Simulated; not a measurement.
# Quasiparticle gap of HfS2/PtSSe (heterobilayer)

Aim: the quasiparticle gap of HfS2/PtSSe (heterobilayer), starting from PBEsol.

Calculated with an electronic-structure code; PBEsol, then G0W0 on it, plane waves, PAW.

## 1. The structure

The cell holds 6 atoms: 1 Hf, 3 S, 1 Pt and 1 Se. Cell: a = 3.577 Å, b = 3.577 Å, c = 40.700 Å, α = 90.0°, β = 90.0°, γ = 120.0°. Regions: layer 1 (HfS2), 3 atoms (1 Hf and 2 S); layer 2 (PtSSe), 3 atoms (1 Pt, 1 S and 1 Se). Vacuum lies along c.

Structure file:

```cif
data_structure
_symmetry_space_group_name_H-M 'P 1'
_symmetry_Int_Tables_number 1
_cell_length_a 3.5771
_cell_length_b 3.5771
_cell_length_c 40.7000
_cell_angle_alpha 90.000
_cell_angle_beta 90.000
_cell_angle_gamma 120.000
_cell_volume 451.01
loop_
_atom_site_label
_atom_site_type_symbol
_atom_site_fract_x
_atom_site_fract_y
_atom_site_fract_z
_atom_site_occupancy
Hf1 Hf 0.00000 0.00000 0.42785 1
S2 S 0.33333 0.66667 0.46341 1
S3 S 0.66667 0.33333 0.39221 1
Pt4 Pt 0.66667 0.33333 0.57809 1
S5 S 0.00000 0.00000 0.60779 1
Se6 Se 0.33333 0.66667 0.54509 1
```

The structure was relaxed with PBEsol-D3(BJ). The runs that relaxed it are not among those shown. Spin-orbit coupling is left out unless a step names it. The Coulomb interaction is cut off across the vacuum.

## 2. Bands along the symmetry lines

Levels along a band path, at the cheap level, show where the edges lie and whether the meshes to come will hold them.

This step: DFT, PBEsol, plane waves, PAW; PAW set soft_1.

The input, input.yaml:

```yaml
crystal:
  lattice:
    - [3.5770838077, 0.0, 0.0]
    - [-1.7885419038, 3.0978454489, 0.0]
    - [0.0, 0.0, 40.7]
  atoms:
    - { symbol: Hf, position: [0.0, 0.0, 0.4278543638] }
    - { symbol: S, position: [0.3333333333, 0.6666666667, 0.4634121581] }
    - { symbol: S, position: [0.6666666667, 0.3333333333, 0.3922123307] }
    - { symbol: Pt, position: [0.6666666667, 0.3333333333, 0.5780899017] }
    - { symbol: S, position: [0.0, 0.0, 0.6077876693] }
    - { symbol: Se, position: [0.3333333333, 0.6666666667, 0.5450928994] }
  periodic: [true, true, false]
kpoints:
  mp_grid: { grid: [6, 6, 1] }
  band_path:
    path:
      - [0, 0, 0]
      - [0.5, 0, 0]
      - [0.3333333333333, 0.3333333333333, 0]
      - [0, 0, 0]
    npoints: 10
hamiltonian:
  xc: pbesol
  pseudopotentials: { kind: paw, paw: { folder: soft_1 }, xc_functional: pbe }
scf:
  occupations: { method: fermi_dirac, width: 0.02 }
  n_extra_bands: 6
output:
  eigenvalues: true
  write_density: true
  write_potential: true
  elf: true
  volumetric_format: npy
```

The run is started by

```
$ dft run input.yaml --threads 4 --pin off --max-ram 17510MiB --backend cpu --events-out ev --progress --plain --runs-dir out
```

Numbers of over 12 decimals in the logs are rounded to 6 here.

The program printed:

```text
scf.n_extra_bands = 6 over 39 filled bands (N_el = 78.0): the run solves 45 bands
Engine: dft, aarch64-unknown-linux-gnu
Pseudopotentials: kind: paw
Pseudopotential: Hf, paw, valence charge 26, recommended cutoff 420 eV (normal), soft_1/Hf.paw
Pseudopotential: S, paw, valence charge 6, recommended cutoff 420 eV (normal), soft_1/S.paw
Pseudopotential: Pt, paw, valence charge 18, recommended cutoff 420 eV (normal), soft_1/Pt.paw
Pseudopotential: Se, paw, valence charge 16, recommended cutoff 420 eV (normal), soft_1/Se.paw
Functional definition: PBEsol
  exchange = pbesol_x
  correlation = pbesol_c
Crystal: 6 atoms, lattice volume = 451.007 Å³
Basis set: ecut = 420 eV, 8663 PW (Γ)
Bands: 45, of which v1, the nominal top of the filled ones, is band 39 counted from 1 (38 counted from 0)
Symmetry: 6 space group operations
Space group: P3m1 (ITA 156), of the structure as read, at distance tolerance 7.7e-5 Å
k-points: 7 of 36 (time reversal used)
Non-local potential: Hf, projectors of the file, l = 0: 3, l = 1: 2, l = 2: 2, l = 3: 3
Non-local potential: S, projectors of the file, l = 0: 2, l = 1: 2, l = 2: 1
Non-local potential: Pt, projectors of the file, l = 0: 3, l = 1: 2, l = 2: 2, l = 3: 1
Non-local potential: Se, projectors of the file, l = 0: 2, l = 1: 2, l = 2: 3, l = 3: 1
PAW form: soft (Blöchl's): semilocal exchange-correlation on the pseudo side does not see the compensation charge
PAW frozen core: Hf, regenerated for the run's functional, and the local potential with it (the file was generated under x = pbe(κ = 0.804, μ = 0.219515), c = pbe(β = 0.066725))
PAW frozen core: S, regenerated for the run's functional, and the local potential with it (the file was generated under x = pbe(κ = 0.804, μ = 0.219515), c = pbe(β = 0.066725))
PAW frozen core: Pt, regenerated for the run's functional, and the local potential with it (the file was generated under x = pbe(κ = 0.804, μ = 0.219515), c = pbe(β = 0.066725))
PAW frozen core: Se, regenerated for the run's functional, and the local potential with it (the file was generated under x = pbe(κ = 0.804, μ = 0.219515), c = pbe(β = 0.066725))
PAW one-centre angular grid: Hf, 590 points (default); XC on 64 Gauss nodes
PAW one-centre angular grid: S, 110 points (default); XC on 64 Gauss nodes
PAW one-centre angular grid: Pt, 590 points (default); XC on 64 Gauss nodes
PAW one-centre angular grid: Se, 590 points (default); XC on 64 Gauss nodes
Initial density: superposition of atomic densities (neutral atoms: chi_scale 0, normalization atom)
Initial wavefunctions: pseudopotential atomic-orbital guess
Functional: x = pbesol(κ = 0.804, μ = 0.123457), c = pbesol(β = 0.046)
SCF iter   1: F=—  HF=-36070.841092 eV  |F-HF|=—  |Δ(HF+E_count)|=         —  Δρ=3.86e-2  dr2=1.13e1  ethr=3.10e-3  ⟨swp⟩=17.0  Hψ=2200  notcnv=0
preconditioner: auto → LDOS  [insulator: Δε(μ)=0.147 eV  Ē_g=9.766 eV  σ=0.020 eV  W_gap=0.62  n_scr=44 (ndim 8)  ℏωp=12.6 eV  f_vac=0.699  D(μ)=5.76/eV (n_scr^D=18)  ε∞_Penn≈2.7  β→1.0]
SCF iter   2: F=—  HF=-36069.544383 eV  |F-HF|=—  |Δ(HF+E_count)|=    1.30e0  Δρ=2.31e-2  dr2=2.17e0  ethr=3.10e-3  ⟨swp⟩=4.0  Hψ=846  notcnv=0  defer=8
SCF iter   3: F=—  HF=-36069.004456 eV  |F-HF|=—  |Δ(HF+E_count)|=   5.40e-1  Δρ=7.37e-3  dr2=5.54e-1  ethr=2.78e-3  ⟨swp⟩=4.0  Hψ=864  notcnv=0  defer=8
SCF iter   4: F=—  HF=-36068.883896 eV  |F-HF|=—  |Δ(HF+E_count)|=   1.21e-1  Δρ=2.64e-3  dr2=1.03e-1  ethr=7.11e-4  ⟨swp⟩=4.1  Hψ=697  notcnv=0  defer=8
SCF iter   5: F=—  HF=-36068.869173 eV  |F-HF|=—  |Δ(HF+E_count)|=   1.47e-2  Δρ=1.18e-3  dr2=1.46e-2  ethr=1.31e-4  ⟨swp⟩=4.1  Hψ=637  notcnv=0  defer=8
SCF iter   6: F=—  HF=-36068.868057 eV  |F-HF|=—  |Δ(HF+E_count)|=   1.12e-3  Δρ=4.21e-4  dr2=2.95e-3  ethr=1.87e-5  ⟨swp⟩=3.9  Hψ=725  notcnv=0  defer=8
SCF iter   7: F=—  HF=-36068.868041 eV  |F-HF|=—  |Δ(HF+E_count)|=   1.60e-5  Δρ=1.74e-4  dr2=4.90e-4  ethr=3.78e-6  ⟨swp⟩=2.9  Hψ=536  notcnv=0  defer=8
SCF iter   8: F=—  HF=-36068.868134 eV  |F-HF|=—  |Δ(HF+E_count)|=   9.30e-5  Δρ=6.50e-5  dr2=2.32e-4  ethr=6.29e-7  ⟨swp⟩=2.6  Hψ=577  notcnv=0  defer=8
SCF iter   9: F=—  HF=-36068.868134 eV  |F-HF|=—  |Δ(HF+E_count)|=   9.22e-7  Δρ=4.84e-5  dr2=1.13e-4  ethr=2.98e-7  ⟨swp⟩=2.4  Hψ=457  notcnv=0  defer=8
SCF iter  10: F=—  HF=-36068.868101 eV  |F-HF|=—  |Δ(HF+E_count)|=   3.37e-5  Δρ=2.26e-5  dr2=1.63e-5  ethr=1.44e-7  ⟨swp⟩=2.7  Hψ=460  notcnv=0  defer=8
SCF iter  11: F=—  HF=-36068.868305 eV  |F-HF|=—  |Δ(HF+E_count)|=   2.04e-4  Δρ=1.44e-5  dr2=9.32e-7  ethr=2.09e-8  ⟨swp⟩=3.1  Hψ=553  notcnv=0  defer=8
SCF iter  12: F=—  HF=-36068.868307 eV  |F-HF|=—  |Δ(HF+E_count)|=   1.93e-6  Δρ=6.33e-6  dr2=4.89e-7  ethr=1.20e-9  ⟨swp⟩=3.0  Hψ=626  notcnv=0  defer=8
SCF iter  13: F=-36068.868307 eV  HF=-36068.868307 eV  |F-HF|=3.36e-8  |Δ(HF+E_count)|=   1.87e-7  Δρ=1.81e-6  dr2=3.61e-8  ethr=1.28e-10  ⟨swp⟩=18.7  Hψ=1508  notcnv=0
SCF 1 converged in 13 iterations: F = -36068.868307 eV  dr2 = 3.61e-8
  greatest PAW one-centre occupation: 1.000 electrons in one spin orbital (limit 2), on the Pt atom at site 3 (counted from 0), in its partial waves of l = 0
NSCF: frozen V_eff on 31 k-points
WARN: The output density's exchange-correlation potential varies sharply where the density is thin. Do not read a vacuum level from v_tot or v_xc, or from such a field of the output density. On a cell that repeats whose density bears no net charge and no dipole along the vacuum's axis use v_es (v_loc + v_h of the components); under efield.dipole_correction with no amplitude use v_es + v_field, which holds any externa [...]
SCF converged after 13 iterations
Free energy (F): -36068.868307 eV
Harris-Foulkes:  -36068.868307 eV  (|F-HF|=3.36e-8)
Internal energy: -36068.868307 eV  (E = F + TS)
E sigma→0 (E₀):  -36068.868307 eV
Entropy (-TS):   -0.000000 eV (-0.000 meV/atom)
Fermi energy:    -5.779189 eV
--- Per-component energies (eV) ---
  E_band       = -2137.382356
  E_kinetic    = 1430.805608
  E_local      = -346523.222532  (includes V_loc(G=0)·N_el)
  E_nonlocal   = 26.233452
  E_hartree    = 172197.045588
  E_xc         = -844.040550
  E_vxc        = -863.308278  (∫ρ·V_xc dr)
  E_paw        = -20786.178384  (= ΣΔE_a)
  E_vpaw       = -601.960334  (= ΣTr[D̂ρ^β])
  E_aug_tail   = 0.000831  (compensation charges beyond the density's cutoff)
  E_ewald      = 158427.755293
  E_core_change = 2.732387  (= ΣΔE_core)
  E_smearing   = -0.000000  (= −TS)
  E_closure    = 0.000000  (closes the sum)
  Σ components = -36068.868307   (vs F -36068.868307, Δ=0.00e0)
--- Band table (eV; the first three rows and the last of 7) ---
  k-point 0: bands = [... 35 lower, -6.5331, -6.5331, -6.2114, -6.2114, -4.5600, -4.5600, -3.7974, -2.8992, ... 2 higher]
  k-point 1: bands = [... 35 lower, -7.1617, -6.2664, -6.2188, -6.1241, -4.7110, -4.2657, -3.7331, -3.2655, ... 2 higher]
  k-point 2: bands = [... 35 lower, -7.6187, -7.3189, -6.9678, -6.6082, -5.2913, -4.0456, -3.3294, -2.7658, ... 2 higher]
  k-point 6: bands = [... 35 lower, -8.4722, -8.4280, -7.0446, -6.8684, -4.4466, -3.9039, -3.7497, -2.9583, ... 2 higher]
```

The job ended after 15 s (4 threads of Arm Neoverse V1, shared host; peak memory 1 GiB).

Numbers from this step:

| Property | Result |
| --- | --- |
| filled bands | 39 |
| gap | 0.5837 eV |
| valence top at | k = (0.133, 0.133, 0.000) |
| conduction bottom at | M |
| least direct gap | 1.227 eV |
| cell height | 40.70 Å |
| thickness between outer atoms | 8.774 Å |
| ionisation potential (top face) | 6.299 eV |
| electron affinity (top face) | 5.715 eV |

The gap is indirect, with the least direct gap 0.64 eV higher.

Electronic bands along the path, in eV, zero at the top of the highest nominally filled band:

```csv
point,band 36,band 37,band 38,band 39,band 40,band 41,band 42,band 43
Γ,-0.46,-0.46,-0.14,-0.14,1.51,1.51,2.27,3.17
halfway,-1.30,-0.51,-0.40,-0.20,1.03,1.59,2.68,2.88
M,-1.99,-1.78,-1.54,-1.41,0.58,2.73,2.88,3.75
halfway,-2.33,-2.00,-1.24,-0.88,1.47,1.98,2.56,3.48
K,-2.40,-2.36,-0.97,-0.80,1.62,2.17,2.32,3.11
halfway,-1.34,-0.88,-0.59,-0.02,1.74,1.85,1.99,2.27
Γ,-0.46,-0.46,-0.14,-0.14,1.51,1.51,2.27,3.17
```

Valence density in the ca plane at fractional y = 0.000, with atoms of Hf and S within 0.2 Å of it. It is the smooth field of the valence electrons, not physical close to the nuclei.

Ten steps, logarithmic in the rise over the least value, from '0' (0 e/Å³) to '9' (47 e/Å³), each cell a mean:
```
00001379741000000000000011212210000000000000
00000134320000000000000011222100000000000000
00001111111000000000011111111000000000000000
00111100011110000001111111100000000000000000
00111100011110000001111111100000000000000000
00011100001100000000111111100000000000000000
00000112210000000000000011111100000000000000
00000257631000000000000011222210000000000000
00001389841000000000000012212210000000000000
```
Columns run along c (16.0 Å, from fractional 0.37 to 0.76 of the cell), rows up along a (3.6 Å). Atoms in or near the plane, at fractional coordinates: Hf at (0.43, 0.00), S at (0.61, 0.00).

ELF in the ca plane at fractional y = 0.000, with atoms of Hf and S within 0.2 Å of it. It is the smooth field of the valence electrons, not physical close to the nuclei.

Ten even steps from '0' (0.00) to '9' (0.94), each cell a mean:
```
00001589861000000000000147514999742000000000
12332256631332000011221136888997521000000000
35676311125765200245553223566653200000000000
57888631257887400367775333222100000000000000
67888642368887400477775333221000000000000000
46787421147876300356664322344321000000000000
23553234323553100123332224788876310000000000
01111478841111000000000137757998631000000000
00001689861000000000000147302999742000000000
```
Columns run along c (16.0 Å, from fractional 0.37 to 0.76 of the cell), rows up along a (3.6 Å). Atoms in or near the plane, at fractional coordinates: Hf at (0.43, 0.00), S at (0.61, 0.00).

## 3. G0W0 on the 6×6×1 mesh

Now the one-shot GW correction: screening in the RPA, then the self-energy of the levels asked for. This step takes PAW set soft_1 files.

This step: G0W0 on PBEsol, plane waves, PAW; PAW set soft_1.

input.yaml, the sections that differ from step 2:

```yaml
kpoints:
  mp_grid: { grid: [6, 6, 1] }
scf:
  occupations: { method: fixed }
  convergence: { dr2_threshold: 1.0e-10 }
gw:
  n_empty_bands: 665
  ecut_chi: 75.0
  qp_bands: [v2, c2]
  qp_kpoints: band_edges
  screening: { model: contour_deformation }
# crystal, hamiltonian: as in step 2
# output: removed
```

The program printed:

```text
[...]
Crystal: 6 atoms, lattice volume = 451.007 Å³
Basis set: ecut = 420 eV, 8663 PW (Γ)
Bands: 47, of which v1, the nominal top of the filled ones, is band 39 counted from 1 (38 counted from 0)
Symmetry: 6 space group operations
[...]
k-points: 7 of 36 (time reversal used)
[...]
SCF iter   1: F=—  HF=-36070.794823 eV  |F-HF|=—  |Δ(HF+E_count)|=         —  Δρ=3.78e-2  dr2=8.29e0  ethr=3.10e-3  ⟨swp⟩=7.0  Hψ=1569  notcnv=0  defer=38
[...]
SCF iter  18: F=-36068.868307 eV  HF=-36068.868307 eV  |F-HF|=5.82e-11  |Δ(HF+E_count)|=  5.82e-11  Δρ=4.97e-8  dr2=1.54e-11  ethr=1.00e-12  ⟨swp⟩=23.7  Hψ=1982  notcnv=0
SCF 1 converged in 18 iterations: F = -36068.868307 eV  dr2 = 1.54e-11
[...]
NSCF: frozen V_eff on 7 k-points
G₀W₀ screening: q 1/7
[... further progress lines ...]
SCF converged after 18 iterations
Free energy (F): -36068.868307 eV
[...]
Internal energy: -36068.868307 eV  (E = F + TS)
E sigma→0 (E₀):  -36068.868307 eV
Fermi energy:    -6.089077 eV
[...]
--- Band table (eV; the first three rows and the last of 7) ---
  k-point 0: bands = [... 35 lower, -6.5331, -6.5331, -6.2114, -6.2114, -4.5600, -4.5600, -3.7974, -2.8991, ... 4 higher]
  k-point 1: bands = [... 35 lower, -7.1616, -6.2664, -6.2188, -6.1241, -4.7110, -4.2657, -3.7331, -3.2654, ... 4 higher]
  k-point 2: bands = [... 35 lower, -7.6187, -7.3189, -6.9678, -6.6082, -5.2912, -4.0456, -3.3294, -2.7658, ... 4 higher]
  k-point 6: bands = [... 35 lower, -8.4721, -8.4280, -7.0446, -6.8683, -4.4465, -3.9038, -3.7496, -2.9582, ... 4 higher]
  ° read free of the cell's end (the report's vacuum.weakly_bound_levels)
--- G₀W₀: contour deformation, 8 samples at zero and on the imaginary axis and 1 off it, 36 q-points, 665 empty bands' worth ---
  eigenvalues of the whole cell's RPA ε∞ on this k-mesh (on a slab, of 1 + 4πα/V) = 1.2353, 4.8374, 4.8374; static W/v taken at q = 0 is 0.379317
  gw.qp_kpoints: band_edges: 7 of 7 stored k-points solved, in 1 pass; an edge of the gap read off the rows below is read off those points alone
    ik  band        ε_KS         Σx   Σc(E_QP)       V_xc       Z   E_QP_lin       E_QP  E_QP is
     0    38     -6.2114   -18.1583     1.4668   -16.4782  0.7207    -6.4262    -6.4247  root
     0    39     -6.2114   -18.1583     1.4668   -16.4782  0.7207    -6.4262    -6.4247  root
     0    40     -4.5600   -10.8621    -4.5396   -16.1310  0.7313    -3.8089    -3.8306  root
     0    41     -4.5600   -10.8621    -4.5396   -16.1310  0.7313    -3.8089    -3.8306  root
     1    38     -6.2188   -20.0246     1.8597   -17.9514  0.7216    -6.4338    -6.4323  root
     1    39     -6.1241   -21.0234     2.3080   -18.4570  0.7115    -6.3848    -6.3824  root
     1    40     -4.7110   -10.6905    -4.2343   -15.5864  0.7319    -4.0339    -4.0494  root
     1    41     -4.2657   -16.0176    -2.8073   -19.3964  0.7313    -3.6829    -3.6942  root
     2    38     -6.9678   -22.0709     2.5762   -19.2625  0.7105    -7.2023    -7.2000  root
     2    39     -6.6082   -21.2184     2.4600   -18.5079  0.7048    -6.8600    -6.8586  root
     2    40     -5.2912   -10.5342    -3.8451   -14.9785  0.7377    -4.6793    -4.6920  root
     2    41     -4.0456   -16.3578    -3.0057   -19.9387  0.7224    -3.4579    -3.4703  root
     3    38     -7.6093   -18.6759     2.3424   -15.8503  0.7165    -8.1012    -8.0924  root
     3    39     -7.4812   -17.8146     2.3081   -15.1936  0.6830    -7.7998    -7.7940  root
     3    40     -5.4863   -10.5511    -3.7151   -14.8522  0.7374    -4.8883    -4.9003  root
     3    41     -3.3420   -17.1235    -3.4826   -21.2203  0.7026    -2.7070    -2.7277  root
     4    38     -6.6608   -23.1003     2.7815   -20.0738  0.7108    -6.9073    -6.9057  root
     4    39     -6.0891   -20.2322     2.0504   -17.9349  0.7167    -6.3380    -6.3360  root
     4    40     -4.3303   -13.8368    -3.4559   -17.8940  0.7291    -3.7161    -3.7290  root
     4    41     -4.2209   -12.4791    -3.8949   -16.9935  0.7246    -3.5867    -3.6014  root
     5    38     -7.4433   -21.5483     2.8373   -18.4419  0.6931    -7.7155    -7.7123  root
     5    39     -6.6448   -22.9093     2.7689   -19.8987  0.7086    -6.8881    -6.8865  root
     5    40     -4.5391   -11.1738    -3.9921   -15.7678  0.7293    -3.9230    -3.9372  root
     5    41     -4.1948   -15.5496    -3.0228   -19.1341  0.7242    -3.6209    -3.6331  root
     6    38     -7.0446   -24.8500     3.2094   -21.4135  0.7065    -7.2733    -7.2716  root
     6    39     -6.8683   -25.4898     3.4961   -21.7507  0.6980    -7.1148    -7.1114  root
     6    40     -4.4465   -15.7209    -3.0400   -19.3222  0.7257    -3.8744    -3.8852  root
     6    41     -3.9038   -15.8601    -3.3074   -19.7861  0.7198    -3.2696    -3.2852  root
```

It took 20 min on 4 threads; peak memory 9 GiB.

Numbers from this step:

- bands summed: 704
- plane waves in the screening matrix: 711
- q-points in the mesh: 36
- G0W0 gap on the mesh: 1.436 eV
- k of the valence top: 0.1667, 0.1667, 0
- k of the conduction bottom: 0, -0.5, 0
- starting gap on the mesh: 0.6028 eV
- Z at the valence top: 0.7167
- Z at the conduction bottom: 0.7374
- least direct G0W0 gap on the computed points: 2.167 eV

The gap on the mesh goes from 0.60 eV to 1.44 eV, a correction of +0.83 eV. Between the two edge states, bare exchange in place of the xc potential would open the gap by 6.60 eV, and correlation takes back 5.77 eV.

Limits: finite bands, cutoff and mesh; coarse mesh for a sheet; no spin polarisation; d states lean on the start; no spin-orbit coupling. v1 is the top filled band, c1 the lowest empty one. Levels before and after the correction, in eV, zero at the valence-band top of each column:

```
           conduction bottom  valence top
Kohn-Sham               0.60         0.00
     G0W0               1.44         0.00
```

```
                        level  occupation  energy (eV)
Kohn-Sham       (0 -0.5 0) v2           2       -1.520
Kohn-Sham       (0 -0.5 0) v1           2       -1.392
Kohn-Sham       (0 -0.5 0) c1           0        0.603
Kohn-Sham       (0 -0.5 0) c2           0        2.747
Kohn-Sham  (0.167 0.167 0) v2           2       -0.572
Kohn-Sham  (0.167 0.167 0) v1           2        0.000
Kohn-Sham  (0.167 0.167 0) c1           0        1.759
Kohn-Sham  (0.167 0.167 0) c2           0        1.868
     G0W0       (0 -0.5 0) v2           2       -1.756
     G0W0       (0 -0.5 0) v1           2       -1.458
     G0W0       (0 -0.5 0) c1           0        1.436
     G0W0       (0 -0.5 0) c2           0        3.608
     G0W0  (0.167 0.167 0) v2           2       -0.570
     G0W0  (0.167 0.167 0) v1           2        0.000
     G0W0  (0.167 0.167 0) c1           0        2.607
     G0W0  (0.167 0.167 0) c2           0        2.735
```

How the two edges are built up, in eV (the quasiparticle level is the starting level plus Σx plus Σc less Vxc):

| run | edge | start | Σx | Σc | Vxc | Z | QP |
| --- | --- | --- | --- | --- | --- | --- | --- |
| G0W0 | valence top | -6.09 | -20.23 | 2.05 | -17.93 | 0.72 | -6.34 |
| G0W0 | conduction bottom | -5.49 | -10.55 | -3.72 | -14.85 | 0.74 | -4.90 |

The mesh misses an edge: the PBEsol gap is 0.60 eV on it and 0.58 eV over path and its own mesh together. Taking the shift of +0.83 eV as rigid gives 1.42 eV for the zone.

[end of part 1 of 2]

[Paths, hosts, dates, memory and timing lines, banners, echoed tables and standing remarks are left out of the program output.]

[Logs are printed without paths, hosts, clocks, repeated set-up lines and the standing remarks that a program may print on its own settings, such as how far it seeks lower states.]

[Runs of the session that timed out or met a known fault of the program may be left out.]

[Cells called generated may have been cut or substituted from an entry of the Crystallography Open Database or the Materials Project.]

[Hosts, paths, dates, database ids (printed as entryN), source tags and the programs' standing remarks are cut or masked in the printed files.]
